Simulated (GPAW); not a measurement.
# A Fe chain with one Au atom in line: converging a transmission, part 2 of 4

How do the numerical settings move the conductance of a Fe chain with one Au atom in line?

GPAW 26.7.0; GPAW LCAO, PAW setups; Landauer transmission from Green's functions with principal layers (ASE), zero bias.

So far, conductance (G₀): step 2 (the reference run) 1.43; step 3 (broadening 1.00e-6 eV) 1.43; step 4 (broadening 0.001 eV) 1.42; step 5 (broadening 0.01 eV) 1.29; step 6 (broadening 0.05 eV) 0.873.

**8. Varying the width of the vacuum box**

The images of the wire across the vacuum must not overlap or polarise each other.

This step: GPAW LCAO, PAW setups; Landauer transmission from Green's functions with principal layers (ASE), zero bias (GPAW 26.7.0).

The cell differs from the one that the last finished run ended in (a 9.000 → 5.000 Å, b 9.000 → 5.000 Å).

Input file run.py:

```python
import json
import numpy as np
from ase import Atoms
from ase.transport.calculators import TransportCalculator
from gpaw import GPAW, FermiDirac
from gpaw.lcao.tools import get_lcao_hamiltonian
from scipy.linalg import eigh

# The junction with lead layers at both ends, along the third cell vector
device = Atoms(
    ['Fe', 'Fe', 'Fe', 'Fe', 'Fe', 'Au', 'Fe', 'Fe', 'Fe', 'Fe', 'Fe'],
    positions=[
        [2.50000, 2.50000, 1.13000],
        [2.50000, 2.50000, 3.39000],
        [2.50000, 2.50000, 5.65000],
        [2.50000, 2.50000, 7.91000],
        [2.50000, 2.50000, 10.17000],
        [2.50000, 2.50000, 12.53610],
        [2.50000, 2.50000, 14.90220],
        [2.50000, 2.50000, 17.16220],
        [2.50000, 2.50000, 19.42220],
        [2.50000, 2.50000, 21.68220],
        [2.50000, 2.50000, 23.94220]],
    cell=[[5.0, 0.0, 0.0], [0.0, 5.0, 0.0], [0.0, 0.0, 25.0722]],
    pbc=True,
    magmoms=[3.0, 3.0, 3.0, 3.0, 3.0, 0.0, 3.0, 3.0, 3.0, 3.0, 3.0])

# One principal layer of the lead: the first 3 atoms of the device
lead = Atoms(
    ['Fe', 'Fe', 'Fe'],
    positions=[
        [2.50000, 2.50000, 1.13000],
        [2.50000, 2.50000, 3.39000],
        [2.50000, 2.50000, 5.65000]],
    cell=[[5.0, 0.0, 0.0], [0.0, 5.0, 0.0], [0.0, 0.0, 6.78]],
    pbc=True,
    magmoms=[3.0, 3.0, 3.0])

settings = dict(mode='lcao', basis='szp(dzp)', xc='LDA', h=0.18,
                occupations=FermiDirac(0.1), maxiter=250,
                mixer=dict(beta=0.05, nmaxold=8, weight=100.0),
                convergence=dict(density=0.0001))
energies = np.arange(-2, 2 + 1e-9, 0.05)
eta = 0.0001
n1, n2 = 1, 1
# k and -k transmit alike, so half of the mesh across the current serves
mesh = [(i, j) for i in range(n1) for j in range(n2) if (i, j) <= (-i % n1, -j % n2)]
weights = np.array([1 if (i, j) == (-i % n1, -j % n2) else 2 for i, j in mesh]) / (n1 * n2)

# [... helper functions left out ...]
fermi_lead = ground_state(lead, (1, 1, 17), 'lead.txt')
fermi_device = ground_state(device, (1, 1, 3), 'device.txt')
# [... loop over the mesh left out, but for ...]
        # Shift the lead onto the potential of the device's first layer
        shift = ((H[:, 0, 0] - H0[:, 0, 0]) / S0[0, 0]).real.mean()
# [...]
kT = 8.617333e-5 * 200
bias = [0.1, 0.2, 0.5, 1.0, 1.5, 2.0]
# [... integrals and printing left out ...]
```

Command:

```
OMP_NUM_THREADS=1 OPENBLAS_NUM_THREADS=2 python run.py
```

The program printed:

```text
basis functions: device 99, principal layer 27
Fermi level: lead 0.8727 eV, device 0.6174 eV; lead shifted by -0.0030 eV
largest coupling past the next layer 3.93e-05 eV, largest misfit of the first layer 0.057 eV
  E-E_F (eV)   T up        T down      [channel counts left out]
    -2.000    2.9952e+00  8.9047e-01
    -1.950    2.9227e+00  8.8973e-01
    -1.900    2.8634e+00  8.8923e-01
    -1.850    2.8156e+00  8.8894e-01
    -1.800    2.7755e+00  8.8882e-01
    -1.750    2.7412e+00  8.8885e-01
    -1.700    2.7080e+00  8.8899e-01
    -1.650    2.6718e+00  8.8923e-01
    -1.600    2.6284e+00  8.8955e-01
    -1.550    2.5736e+00  8.8995e-01
    -1.500    2.5040e+00  8.9041e-01
    -1.450    2.4175e+00  8.9092e-01
    -1.400    2.3126e+00  8.9148e-01
    -1.350    2.1870e+00  8.9211e-01
    -1.300    2.0282e+00  8.9282e-01
    -1.250    1.7815e+00  8.9373e-01
[...]
1.650    9.8089e-01  1.1654e+00
     1.700    9.8113e-01  1.1497e+00
     1.750    9.8137e-01  1.1319e+00
     1.800    9.8162e-01  1.1116e+00
     1.850    9.8186e-01  1.0878e+00
     1.900    9.8210e-01  1.0592e+00
     1.950    9.8233e-01  1.0235e+00
     2.000    9.8257e-01  9.7693e-01
conductance at 200 K: 1.4655 G0 a cell; thermopower 0.2214 uV/K
current from the zero-bias T(E) at 0.1 V: 11.349 uA
current from the zero-bias T(E) at 0.2 V: 22.678 uA
current from the zero-bias T(E) at 0.5 V: 56.704 uA
current from the zero-bias T(E) at 1.0 V: 109.03 uA
current from the zero-bias T(E) at 1.5 V: 156.61 uA
current from the zero-bias T(E) at 2.0 V: 200.34 uA
```

Run time: 54 s. Hardware: 2 threads of Arm Neoverse V2, shared host; peak memory 0.69 GiB.

This step gave:

```yaml
conductance: 1.466 G₀
largest_coupling_past_the_next_principal_layer: 3.93e-5 eV
largest_misfit_of_the_first_principal_layer: 0.05672 eV
shift_that_aligns_the_lead: -0.003027 eV
transmission_at_the_fermi_level_spin_up: 0.9715
transmission_at_the_fermi_level_spin_down: 1.962
```

Each spin. The transmission, zone mean by energy, zero at the Fermi level:

```csv
energy (eV),"T, spin up","T, spin down"
-2.00,3.00,0.890
-1.90,2.86,0.889
-1.80,2.78,0.889
-1.70,2.71,0.889
-1.55,2.57,0.890
-1.45,2.42,0.891
-1.35,2.19,0.892
-1.25,1.78,0.894
-1.15,1.60,0.909
-1.05,1.36,0.934
-0.90,0.972,1.04
-0.80,0.970,1.16
-0.70,0.970,1.28
-0.60,0.969,1.40
-0.50,0.969,1.53
-0.40,0.969,1.67
-0.25,0.970,1.85
-0.15,0.971,1.93
-0.05,0.971,1.97
0.00,0.972,1.96
0.05,0.972,1.95
0.15,0.972,2.03
0.25,0.973,1.96
0.40,0.974,1.71
0.50,0.975,1.65
0.60,0.975,1.60
0.70,0.976,1.56
0.80,0.976,1.52
0.90,0.977,1.46
1.05,0.978,1.29
1.15,0.978,1.25
1.25,0.979,1.23
1.35,0.979,1.22
1.45,0.980,1.21
1.55,0.980,1.19
1.70,0.981,1.15
1.80,0.982,1.11
1.90,0.982,1.06
2.00,0.983,0.977
```

Not self-consistent under bias; the bias window is split evenly. The current through one cell, from the zero-bias transmission by bias:

| bias (V) | current through one cell, from the zero-bias transmission (μA) |
| --- | --- |
| 0.100 | 11.3 |
| 0.200 | 22.7 |
| 0.500 | 56.7 |
| 1.000 | 109 |
| 1.500 | 157 |
| 2.000 | 200 |

Site moment by atom:

| atom | site moment (μB) |
| --- | --- |
| Fe1 | 3.19 |
| Fe2 | 3.19 |
| Fe3 | 3.20 |
| Fe4 | 3.19 |
| Fe5 | 3.30 |
| Au6 | 0.15 |
| Fe7 | 3.30 |
| Fe8 | 3.19 |
| Fe9 | 3.20 |
| Fe10 | 3.19 |
| Fe11 | 3.19 |

The conductance, 1.47 G₀, lies 2.5 % above that of the base run.

**9. Width of the vacuum box, box 6 × 6 Å**

The cell differs from the one that the last finished run ended in (a 5.000 → 6.000 Å, b 5.000 → 6.000 Å).

Edit run.py of step 8 so:

```diff
@@ -12,14 +12,14 @@
     positions=[
-        [2.50000, 2.50000, 1.13000],
-        [2.50000, 2.50000, 3.39000],
-        [2.50000, 2.50000, 5.65000],
-        [2.50000, 2.50000, 7.91000],
-        [2.50000, 2.50000, 10.17000],
-        [2.50000, 2.50000, 12.53610],
-        [2.50000, 2.50000, 14.90220],
-        [2.50000, 2.50000, 17.16220],
-        [2.50000, 2.50000, 19.42220],
-        [2.50000, 2.50000, 21.68220],
-        [2.50000, 2.50000, 23.94220]],
-    cell=[[5.0, 0.0, 0.0], [0.0, 5.0, 0.0], [0.0, 0.0, 25.0722]],
+        [3.00000, 3.00000, 1.13000],
+        [3.00000, 3.00000, 3.39000],
+        [3.00000, 3.00000, 5.65000],
+        [3.00000, 3.00000, 7.91000],
+        [3.00000, 3.00000, 10.17000],
+        [3.00000, 3.00000, 12.53610],
+        [3.00000, 3.00000, 14.90220],
+        [3.00000, 3.00000, 17.16220],
+        [3.00000, 3.00000, 19.42220],
+        [3.00000, 3.00000, 21.68220],
+        [3.00000, 3.00000, 23.94220]],
+    cell=[[6.0, 0.0, 0.0], [0.0, 6.0, 0.0], [0.0, 0.0, 25.0722]],
     pbc=True,
@@ -31,6 +31,6 @@
     positions=[
-        [2.50000, 2.50000, 1.13000],
-        [2.50000, 2.50000, 3.39000],
-        [2.50000, 2.50000, 5.65000]],
-    cell=[[5.0, 0.0, 0.0], [0.0, 5.0, 0.0], [0.0, 0.0, 6.78]],
+        [3.00000, 3.00000, 1.13000],
+        [3.00000, 3.00000, 3.39000],
+        [3.00000, 3.00000, 5.65000]],
+    cell=[[6.0, 0.0, 0.0], [0.0, 6.0, 0.0], [0.0, 0.0, 6.78]],
     pbc=True,
```

The program printed:

```text
basis functions: device 99, principal layer 27
Fermi level: lead 0.4883 eV, device 0.1931 eV; lead shifted by 0.0033 eV
largest coupling past the next layer 3.93e-05 eV, largest misfit of the first layer 0.066 eV
  E-E_F (eV)   T up        T down      [channel counts left out]
    -2.000    2.7589e+00  8.7706e-01
    -1.950    2.6911e+00  8.7734e-01
    -1.900    2.6361e+00  8.7778e-01
    -1.850    2.5942e+00  8.7835e-01
    -1.800    2.5363e+00  8.7902e-01
    -1.750    2.5110e+00  8.7978e-01
    -1.700    2.4770e+00  8.8059e-01
    -1.650    2.4398e+00  8.8146e-01
    -1.600    2.3972e+00  8.8236e-01
    -1.550    2.3470e+00  8.8329e-01
    -1.500    2.2871e+00  8.8423e-01
    -1.450    2.2154e+00  8.8518e-01
    -1.400    2.1297e+00  8.8614e-01
    -1.350    2.0247e+00  8.8710e-01
    -1.300    1.8956e+00  8.8805e-01
    -1.250    1.7282e+00  8.8901e-01
[...]
1.650    9.7763e-01  1.1712e+00
     1.700    9.7782e-01  1.1583e+00
     1.750    9.7800e-01  1.1428e+00
     1.800    9.7818e-01  1.1238e+00
     1.850    9.7836e-01  1.1003e+00
     1.900    9.7854e-01  1.0711e+00
     1.950    9.7872e-01  1.0351e+00
     2.000    9.7890e-01  9.9179e-01
conductance at 200 K: 1.442 G0 a cell; thermopower 0.2021 uV/K
current from the zero-bias T(E) at 0.1 V: 11.166 uA
current from the zero-bias T(E) at 0.2 V: 22.311 uA
current from the zero-bias T(E) at 0.5 V: 55.694 uA
current from the zero-bias T(E) at 1.0 V: 106.94 uA
current from the zero-bias T(E) at 1.5 V: 153.73 uA
current from the zero-bias T(E) at 2.0 V: 197.32 uA
```

Wall time 49 s (2 threads); peak memory 0.78 GiB.

This step gave:

- conductance: 1.442 G₀
- largest misfit of the first principal layer: 0.06631 eV
- shift that aligns the lead: 0.003269 eV
- transmission at the Fermi level, spin up: 0.9702
- transmission at the Fermi level, spin down: 1.917

Each spin. Table of transmission, zone mean by energy, zero at the Fermi level:

```csv
energy (eV),"T, spin up","T, spin down"
-2.000,2.76,0.877
-1.800,2.54,0.879
-1.600,2.40,0.882
-1.400,2.13,0.886
-1.200,1.65,0.890
-1.000,1.20,0.919
-0.800,0.969,1.12
-0.600,0.968,1.36
-0.400,0.968,1.62
-0.200,0.969,1.85
0.000,0.970,1.92
0.200,0.971,1.99
0.400,0.972,1.67
0.600,0.973,1.57
0.800,0.974,1.51
1.000,0.975,1.39
1.200,0.976,1.24
1.400,0.977,1.21
1.600,0.977,1.18
1.800,0.978,1.12
2.000,0.979,0.992
```

Not self-consistent under bias; the bias window is split evenly. Current through one cell, from the zero-bias transmission against bias:

| bias (V) | current through one cell, from the zero-bias transmission (μA) |
| --- | --- |
| 0.100 | 11.2 |
| 0.200 | 22.3 |
| 0.500 | 55.7 |
| 1.000 | 107 |
| 1.500 | 154 |
| 2.000 | 197 |

The conductance, 1.44 G₀, lies 0.8 % above that of the base run.

**10. Width of the vacuum box, box 7.5 × 7.5 Å**

The cell differs from the one that the last finished run ended in (a 6.000 → 7.500 Å, b 6.000 → 7.500 Å).

Edit run.py of step 9 so:

```diff
@@ -12,14 +12,14 @@
     positions=[
-        [3.00000, 3.00000, 1.13000],
-        [3.00000, 3.00000, 3.39000],
-        [3.00000, 3.00000, 5.65000],
-        [3.00000, 3.00000, 7.91000],
-        [3.00000, 3.00000, 10.17000],
-        [3.00000, 3.00000, 12.53610],
-        [3.00000, 3.00000, 14.90220],
-        [3.00000, 3.00000, 17.16220],
-        [3.00000, 3.00000, 19.42220],
-        [3.00000, 3.00000, 21.68220],
-        [3.00000, 3.00000, 23.94220]],
-    cell=[[6.0, 0.0, 0.0], [0.0, 6.0, 0.0], [0.0, 0.0, 25.0722]],
+        [3.75000, 3.75000, 1.13000],
+        [3.75000, 3.75000, 3.39000],
+        [3.75000, 3.75000, 5.65000],
+        [3.75000, 3.75000, 7.91000],
+        [3.75000, 3.75000, 10.17000],
+        [3.75000, 3.75000, 12.53610],
+        [3.75000, 3.75000, 14.90220],
+        [3.75000, 3.75000, 17.16220],
+        [3.75000, 3.75000, 19.42220],
+        [3.75000, 3.75000, 21.68220],
+        [3.75000, 3.75000, 23.94220]],
+    cell=[[7.5, 0.0, 0.0], [0.0, 7.5, 0.0], [0.0, 0.0, 25.0722]],
     pbc=True,
@@ -31,6 +31,6 @@
     positions=[
-        [3.00000, 3.00000, 1.13000],
-        [3.00000, 3.00000, 3.39000],
-        [3.00000, 3.00000, 5.65000]],
-    cell=[[6.0, 0.0, 0.0], [0.0, 6.0, 0.0], [0.0, 0.0, 6.78]],
+        [3.75000, 3.75000, 1.13000],
+        [3.75000, 3.75000, 3.39000],
+        [3.75000, 3.75000, 5.65000]],
+    cell=[[7.5, 0.0, 0.0], [0.0, 7.5, 0.0], [0.0, 0.0, 6.78]],
     pbc=True,
```

The program printed:

```text
basis functions: device 99, principal layer 27
Fermi level: lead -0.1204 eV, device -0.4419 eV; lead shifted by 0.0159 eV
largest coupling past the next layer 3.94e-05 eV, largest misfit of the first layer 0.082 eV
  E-E_F (eV)   T up        T down      [channel counts left out]
    -2.000    2.6414e+00  8.6954e-01
    -1.950    2.5841e+00  8.7048e-01
    -1.900    2.5359e+00  8.7150e-01
[...]
1.950    9.7824e-01  1.0329e+00
     2.000    9.7840e-01  9.8416e-01
conductance at 200 K: 1.4303 G0 a cell; thermopower 0.09995 uV/K
current from the zero-bias T(E) at 0.1 V: 11.074 uA
current from the zero-bias T(E) at 0.2 V: 22.116 uA
current from the zero-bias T(E) at 0.5 V: 55.052 uA
current from the zero-bias T(E) at 1.0 V: 105.71 uA
current from the zero-bias T(E) at 1.5 V: 152.18 uA
current from the zero-bias T(E) at 2.0 V: 195.62 uA
```

It took 46 s on 2 threads; peak memory 1 GiB.

Each spin. The transmission, zone mean by energy, zero at the Fermi level:

| energy (eV) | T, spin up | T, spin down |
| --- | --- | --- |
| -2.00 | 2.64 | 0.870 |
| -1.85 | 2.49 | 0.873 |
| -1.70 | 2.37 | 0.876 |
| -1.60 | 2.28 | 0.879 |
| -1.45 | 2.12 | 0.882 |
| -1.30 | 1.84 | 0.885 |
| -1.15 | 1.57 | 0.888 |
| -1.05 | 1.31 | 0.905 |
| -0.90 | 0.969 | 1.01 |
| -0.75 | 0.967 | 1.16 |
| -0.60 | 0.967 | 1.35 |
| -0.50 | 0.967 | 1.47 |
| -0.35 | 0.968 | 1.65 |
| -0.20 | 0.968 | 1.81 |
| -0.05 | 0.969 | 1.89 |
| 0.00 | 0.969 | 1.89 |
| 0.05 | 0.970 | 1.88 |
| 0.20 | 0.971 | 1.97 |
| 0.35 | 0.971 | 1.68 |
| 0.50 | 0.972 | 1.58 |
| 0.60 | 0.973 | 1.54 |
| 0.75 | 0.973 | 1.51 |
| 0.90 | 0.974 | 1.48 |
| 1.05 | 0.975 | 1.33 |
| 1.15 | 0.975 | 1.26 |
| 1.30 | 0.976 | 1.23 |
| 1.45 | 0.976 | 1.20 |
| 1.60 | 0.977 | 1.19 |
| 1.70 | 0.977 | 1.17 |
| 1.85 | 0.978 | 1.11 |
| 2.00 | 0.978 | 0.984 |

The conductance equals that of the base run to 0.2 %.

**11. Width of the vacuum box, box 11 × 11 Å**

The cell differs from the one that the last finished run ended in (a 7.500 → 11.000 Å, b 7.500 → 11.000 Å).

Edit run.py of step 10 so:

```diff
@@ -12,14 +12,14 @@
     positions=[
-        [3.75000, 3.75000, 1.13000],
-        [3.75000, 3.75000, 3.39000],
-        [3.75000, 3.75000, 5.65000],
-        [3.75000, 3.75000, 7.91000],
-        [3.75000, 3.75000, 10.17000],
-        [3.75000, 3.75000, 12.53610],
-        [3.75000, 3.75000, 14.90220],
-        [3.75000, 3.75000, 17.16220],
-        [3.75000, 3.75000, 19.42220],
-        [3.75000, 3.75000, 21.68220],
-        [3.75000, 3.75000, 23.94220]],
-    cell=[[7.5, 0.0, 0.0], [0.0, 7.5, 0.0], [0.0, 0.0, 25.0722]],
+        [5.50000, 5.50000, 1.13000],
+        [5.50000, 5.50000, 3.39000],
+        [5.50000, 5.50000, 5.65000],
+        [5.50000, 5.50000, 7.91000],
+        [5.50000, 5.50000, 10.17000],
+        [5.50000, 5.50000, 12.53610],
+        [5.50000, 5.50000, 14.90220],
+        [5.50000, 5.50000, 17.16220],
+        [5.50000, 5.50000, 19.42220],
+        [5.50000, 5.50000, 21.68220],
+        [5.50000, 5.50000, 23.94220]],
+    cell=[[11.0, 0.0, 0.0], [0.0, 11.0, 0.0], [0.0, 0.0, 25.0722]],
     pbc=True,
@@ -31,6 +31,6 @@
     positions=[
-        [3.75000, 3.75000, 1.13000],
-        [3.75000, 3.75000, 3.39000],
-        [3.75000, 3.75000, 5.65000]],
-    cell=[[7.5, 0.0, 0.0], [0.0, 7.5, 0.0], [0.0, 0.0, 6.78]],
+        [5.50000, 5.50000, 1.13000],
+        [5.50000, 5.50000, 3.39000],
+        [5.50000, 5.50000, 5.65000]],
+    cell=[[11.0, 0.0, 0.0], [0.0, 11.0, 0.0], [0.0, 0.0, 6.78]],
     pbc=True,
```

The program printed:

```text
basis functions: device 99, principal layer 27
Fermi level: lead -0.8573 eV, device -1.1964 eV; lead shifted by 0.0425 eV
largest coupling past the next layer 3.94e-05 eV, largest misfit of the first layer 0.111 eV
  E-E_F (eV)   T up        T down      [channel counts left out]
    -2.000    2.6020e+00  8.7012e-01
    -1.950    2.5630e+00  8.7141e-01
    -1.900    2.5266e+00  8.7275e-01
[...]
1.950    9.7899e-01  1.0193e+00
     2.000    9.7915e-01  9.6170e-01
conductance at 200 K: 1.4325 G0 a cell; thermopower -0.1406 uV/K
current from the zero-bias T(E) at 0.1 V: 11.088 uA
current from the zero-bias T(E) at 0.2 V: 22.116 uA
current from the zero-bias T(E) at 0.5 V: 54.748 uA
current from the zero-bias T(E) at 1.0 V: 104.98 uA
current from the zero-bias T(E) at 1.5 V: 151.35 uA
current from the zero-bias T(E) at 2.0 V: 194.65 uA
```

The job ended after 66 s (2 threads; peak memory 1.9 GiB).

The conductance equals that of the base run to 0.2 %.

**12. Varying the width of the vacuum box, box 13 × 13 Å**

The cell differs from the one that the last finished run ended in (a 11.000 → 13.000 Å, b 11.000 → 13.000 Å).

Edit run.py of step 11 so:

```diff
@@ -12,14 +12,14 @@
     positions=[
-        [5.50000, 5.50000, 1.13000],
-        [5.50000, 5.50000, 3.39000],
-        [5.50000, 5.50000, 5.65000],
-        [5.50000, 5.50000, 7.91000],
-        [5.50000, 5.50000, 10.17000],
-        [5.50000, 5.50000, 12.53610],
-        [5.50000, 5.50000, 14.90220],
-        [5.50000, 5.50000, 17.16220],
-        [5.50000, 5.50000, 19.42220],
-        [5.50000, 5.50000, 21.68220],
-        [5.50000, 5.50000, 23.94220]],
-    cell=[[11.0, 0.0, 0.0], [0.0, 11.0, 0.0], [0.0, 0.0, 25.0722]],
+        [6.50000, 6.50000, 1.13000],
+        [6.50000, 6.50000, 3.39000],
+        [6.50000, 6.50000, 5.65000],
+        [6.50000, 6.50000, 7.91000],
+        [6.50000, 6.50000, 10.17000],
+        [6.50000, 6.50000, 12.53610],
+        [6.50000, 6.50000, 14.90220],
+        [6.50000, 6.50000, 17.16220],
+        [6.50000, 6.50000, 19.42220],
+        [6.50000, 6.50000, 21.68220],
+        [6.50000, 6.50000, 23.94220]],
+    cell=[[13.0, 0.0, 0.0], [0.0, 13.0, 0.0], [0.0, 0.0, 25.0722]],
     pbc=True,
@@ -31,6 +31,6 @@
     positions=[
-        [5.50000, 5.50000, 1.13000],
-        [5.50000, 5.50000, 3.39000],
-        [5.50000, 5.50000, 5.65000]],
-    cell=[[11.0, 0.0, 0.0], [0.0, 11.0, 0.0], [0.0, 0.0, 6.78]],
+        [6.50000, 6.50000, 1.13000],
+        [6.50000, 6.50000, 3.39000],
+        [6.50000, 6.50000, 5.65000]],
+    cell=[[13.0, 0.0, 0.0], [0.0, 13.0, 0.0], [0.0, 0.0, 6.78]],
     pbc=True,
```

The program printed:

```text
basis functions: device 99, principal layer 27
Fermi level: lead -1.0410 eV, device -1.3844 eV; lead shifted by 0.0515 eV
largest coupling past the next layer 3.94e-05 eV, largest misfit of the first layer 0.120 eV
  E-E_F (eV)   T up        T down      [channel counts left out]
    -2.000    2.5966e+00  8.7046e-01
    -1.950    2.5624e+00  8.7183e-01
    -1.900    2.5285e+00  8.7323e-01
[...]
1.950    9.7920e-01  1.0146e+00
     2.000    9.7936e-01  9.5522e-01
conductance at 200 K: 1.434 G0 a cell; thermopower -0.2241 uV/K
current from the zero-bias T(E) at 0.1 V: 11.099 uA
current from the zero-bias T(E) at 0.2 V: 22.135 uA
current from the zero-bias T(E) at 0.5 V: 54.747 uA
current from the zero-bias T(E) at 1.0 V: 104.92 uA
current from the zero-bias T(E) at 1.5 V: 151.27 uA
current from the zero-bias T(E) at 2.0 V: 194.54 uA
```

Run time: 82 s. Hardware: 2 threads; peak memory 2.5 GiB.

The conductance, 1.43 G₀, lies 0.3 % above that of the base run.

**13. Convergence in the width of the vacuum box**

The runs and the base run on one axis.

This step: convergence of the conductance (GPAW 26.7.0).

Conductance against width of the vacuum box:

| width of the vacuum box (Å) | conductance (G₀) |
| --- | --- |
| 5.00 | 1.47 |
| 6.00 | 1.44 |
| 7.50 | 1.43 |
| 9.00 | 1.43 |
| 11.00 | 1.43 |
| 13.00 | 1.43 |

[end of part 2 of 4]

[Logs are printed without paths, hosts, clocks, repeated set-up lines and the standing remarks that a program may print on its own settings, such as how far it seeks lower states.]

[Hosts, paths, dates, database ids (printed as entryN), source tags and the programs' standing remarks are cut or masked in the printed files.]
